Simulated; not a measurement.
# Random alloy of the zinc-blende GaP-GaAs line, x = 0.625 (64 atoms): geometry optimisation, part 2 of 2

Aim: bring random alloy of the zinc-blende GaP-GaAs line, x = 0.625 (64 atoms) to a nearby minimum of the energy and see what moves.

Kohn-Sham DFT, PBE, PAW (set soft_2), plane waves.

The cell: 32 Ga, 12 P and 20 As. The host structure and its lattice constant were typed by rule, without a check against the phase diagram. Only the Γ point is sampled in the main run, in a cell whose shortest periodic width is 11 Å.

So far. Step 3 (Cell and atoms relaxed): The relaxation changed the energy by -14.6 meV/atom, and atoms moved by 0.059 Å r.m.s., 0.11 Å at most. Step 6 (K-mesh 2×2×2): Forces differ from those of the single point at the relaxed geometry by 11 meV/Å r.m.s.; the energy by -87 meV/atom, the pressure by -0.20 GPa and the gap by +0.015 eV. It took 5.9 min and 8 cycles; the reference's time can't be set against it, since the two runs asked for unlike analyses.

## (7) Functional HSE06

HSE06 mixes in a quarter of exact exchange at short range, which counters self-interaction, at a higher cost.

This step: Kohn-Sham DFT, HSE06, PAW (set soft_2), plane waves.

input.yaml

```yaml
crystal:
  lattice:
    - [11.31834, 0.00164, -0.00128]
    - [0.00164, 11.31645, 0.00194]
    - [-0.00128, 0.00194, 11.31833]
  atoms:
    [... the 64 atom lines of step 5 ...]
kpoints:
  mp_grid: { grid: [1, 1, 1] }
hamiltonian:
  xc: hse06
scf:
  occupations: { method: fermi_dirac, width: 0.025 }
output:
  forces: true
  stress: true
  populations: true
  dos:
    method: { smearing: { sigma: 0.08 } }
    de: 0.05
    projected: { site_lists: { As: [As], Ga: [Ga], P: [P] } }
  eigenvalues: true
```

Started as:

```
dft run input.yaml --threads 4 --pin off --max-ram 8192MiB --backend cpu --events-out ev --progress --plain --runs-dir out
```

It took 11 min on 4 threads of Intel Xeon Platinum 8259CL at 2.50GHz (Skylake/Cascade Lake), shared host; peak memory 5.1 GiB; 43 min of CPU time.

The program notes that the exchange threshold is loose for the stress and the SCF threshold is loose for the stress.

Geometry and reference: those of the single point at the relaxed geometry.

Forces differ from those of the single point at the relaxed geometry by 15 meV/Å r.m.s.; the pressure by -2.0 GPa and the gap by +0.94 eV. It took 11 min and 27 cycles; the reference's time can't be set against it, since the two runs asked for unlike analyses.

Numbers from this run:

```yaml
free_energy: -227313.8333 eV
free_energy_per_atom: -3551.7786 eV/atom
scf_cycles: 27
pressure: -2.048 GPa
r_m_s_force_component: 0.0151 eV/Å
longest_force: 0.05391 eV/Å
fermi_energy: 7.669 eV
spacing_of_highest_filled_and_lowest_empty_level: 1.555 eV
spilling_of_the_projection: 0.001788
```

Löwdin charges by element (they lack the spilled electrons, 0.022 e an atom on average):

| element | coordination | atoms | mean charge (e) | spread | least | most |
| --- | --- | --- | --- | --- | --- | --- |
| As | all | 20 | -0.0855 | 0.0018 | -0.0886 | -0.0804 |
| Ga | all | 32 | 0.124 | 0.0051 | 0.114 | 0.136 |
| P | all | 12 | -0.0718 | 0.0019 | -0.0769 | -0.0701 |

States in the cell by windows of 1 eV, zero at the Fermi level; the larger projections on atomic orbitals stand beside the total:

| from (eV) | to (eV) | total | As p | Ga p | P p | Ga s |
| --- | --- | --- | --- | --- | --- | --- |
| -10 | -9 | 0.0 | 0.0 | 0.0 | 0.0 | 0.0 |
| -9 | -8 | 2.6 | 0.6 | 0.0 | 0.6 | 1.4 |
| -8 | -7 | 23.4 | 6.3 | 1.6 | 4.3 | 10.8 |
| -7 | -6 | 24.0 | 6.2 | 2.4 | 4.2 | 8.3 |
| -6 | -5 | 2.4 | 0.6 | 0.1 | 0.6 | 0.7 |
| -5 | -4 | 57.6 | 19.6 | 17.6 | 13.6 | 4.0 |
| -4 | -3 | 12.0 | 4.8 | 4.1 | 3.0 | 0.0 |
| -3 | -2 | 45.3 | 18.4 | 12.4 | 14.1 | 0.0 |
| -2 | -1 | 18.7 | 11.6 | 4.8 | 2.1 | 0.0 |
| -1 | 0 | 6.0 | 3.6 | 0.8 | 1.5 | 0.0 |
| 0 | 1 | 2.4 | 0.0 | 0.1 | 0.0 | 1.3 |
| 1 | 2 | 25.9 | 2.7 | 8.6 | 1.8 | 6.5 |
| 2 | 3 | 29.6 | 4.3 | 10.9 | 2.5 | 6.7 |
| 3 | 4 | 18.1 | 2.2 | 7.8 | 1.4 | 1.8 |
| 4 | 5 | 40.0 | 7.9 | 14.9 | 5.4 | 4.5 |

Between -26 and -10 eV lie 384 more states.

The stored curve holds about 576 of the 776 electrons; the rest, give or take the few that broadening carries across the Fermi level, lie in deeper levels below its range.

The levels nearest the highest filled one (over half full), pooled over k-points and spins:

| level less the highest filled one (eV) | occupation |
| --- | --- |
| -1.03 | 2 |
| -1.02 | 2 |
| -0.993 | 2 |
| -0.0126 | 2 |
| -0.0123 | 2 |
| 0 | 2 |
| 1.56 | 0 |
| 1.88 | 0 |
| 1.88 | 0 |
| 1.88 | 0 |
| 1.89 | 0 |
| 2.14 | 0 |

## (8) Functional r2SCAN (500 eV)

The meta-GGA r2SCAN uses the kinetic energy density as well as the density and its gradient. Besides, the cutoff goes from 420 to 500 eV.

This step: Kohn-Sham DFT, r2SCAN, PAW (set soft_2), plane waves.

input.yaml: that of step 7 with these lines changed.

```diff
@@ -10,3 +10,3 @@
 hamiltonian:
-  xc: hse06
+  xc: r2scan
 scf:
```

It took 93 s on 4 threads; peak memory 4.6 GiB.

Geometry and reference: those of the single point at the relaxed geometry.

Forces differ from those of the single point at the relaxed geometry by 17 meV/Å r.m.s.; the pressure by -2.6 GPa and the gap by +0.49 eV. It took 93 s and 9 cycles; the reference's time can't be set against it, since the two runs asked for unlike analyses.

## (9) Functional PBEsol

PBEsol restores the gradient expansion of exchange for slowly varying densities and usually gives shorter bonds in solids than PBE.

This step: Kohn-Sham DFT, PBEsol, PAW (set soft_2), plane waves.

input.yaml: that of step 8 with these lines changed.

```diff
@@ -10,3 +10,3 @@
 hamiltonian:
-  xc: r2scan
+  xc: pbesol
 scf:
```

Run time: 36 s. Hardware: 4 threads; peak memory 2.2 GiB; 2.2 min of CPU time.

Geometry and reference: those of the single point at the relaxed geometry.

Forces differ from those of the single point at the relaxed geometry by 8.5 meV/Å r.m.s.; the pressure by -2.9 GPa and the gap by -0.075 eV.

## (10) Cost against change

Each row is set against the single point at the relaxed geometry (Kohn-Sham DFT, PBE, PAW (set soft_2), plane waves; r.m.s. force component 0.0048 eV/Å). Energies are set beside the reference only for runs with its functional, potentials and electron count. Times are for 4 threads of Intel Xeon Platinum 8259CL at 2.50GHz (Skylake/Cascade Lake), shared host. The reference's time includes grids, which some other runs skip.

| run | Δ force, r.m.s. (meV/Å) | Δ energy (meV/atom) | Δ pressure (GPa) | Δ gap (eV) | cycles | time | host memory (GiB) |
| --- | --- | --- | --- | --- | --- | --- | --- |
| reference | - | - | - | - | 9 | 38 s | 2.2 |
| k-mesh 2×2×2 | 11.3 | -86.8 | -0.198 | 0.0145 | 8 | 5.9 min | 6.2 |
| functional HSE06 | 14.9 | - | -2.03 | 0.945 | 27 | 11 min | 5.1 |
| functional r2SCAN (500 eV) | 16.5 | - | -2.60 | 0.490 | 9 | 93 s | 4.6 |
| functional PBEsol | 8.45 | - | -2.85 | -0.0746 | 8 | 36 s | 2.2 |

## (11) What came out

| Quantity | Value |
| --- | --- |
| energy change in the relaxation | -14.62 meV/atom |
| r.m.s. displacement | 0.059 Å |
| largest displacement | 0.106 Å |
| free energy per atom | -3551.0278 eV/atom |
| density | 4.698 g/cm³ |
| pressure | -0.02052 GPa |
| r.m.s. force component | 0.0048 eV/Å |
| gap (highest filled to lowest empty level) | 0.6108 eV |
| wall time of the 7 DFT runs | 22 min |

Relaxation lowers the energy by 14.6 meV/atom and moves atoms by 0.059 Å r.m.s.; the r.m.s. force component goes from 0.34 to 0.0048 eV/Å. Displacements are taken in the final cell, so they leave out its strain. By the final cutoffs no bond was broken or made. The cell shrank by 0.1 % in volume. First to last step the energy falls by 0.936 eV, across changes of basis; the largest move, 0.11 Å, is that of Ga51. The Ga-P bonds change most in mean length: from 2.451 Å (spread 0.024) to 2.410 Å (spread 0.010). Counting bonds as in the table, all As atoms have 4, all Ga atoms have 4 and all P atoms have 4 bonded neighbours. The highest filled and lowest empty levels differ by 0.611 eV (at Γ alone); a semilocal functional tends to put such gaps too low.

Among the changes of functional, dispersion, potentials or spin set against this reference, functional r2SCAN (500 eV) moves the forces most, by 17 meV/Å r.m.s. The gap changes by +0.94 eV with HSE06.

[Logs are printed without paths, hosts, clocks, repeated set-up lines and the standing remarks that a program may print on its own settings, such as how far it seeks lower states.]

[Hosts, paths, dates, database ids (printed as entryN), source tags and the programs' standing remarks are cut or masked in the printed files.]
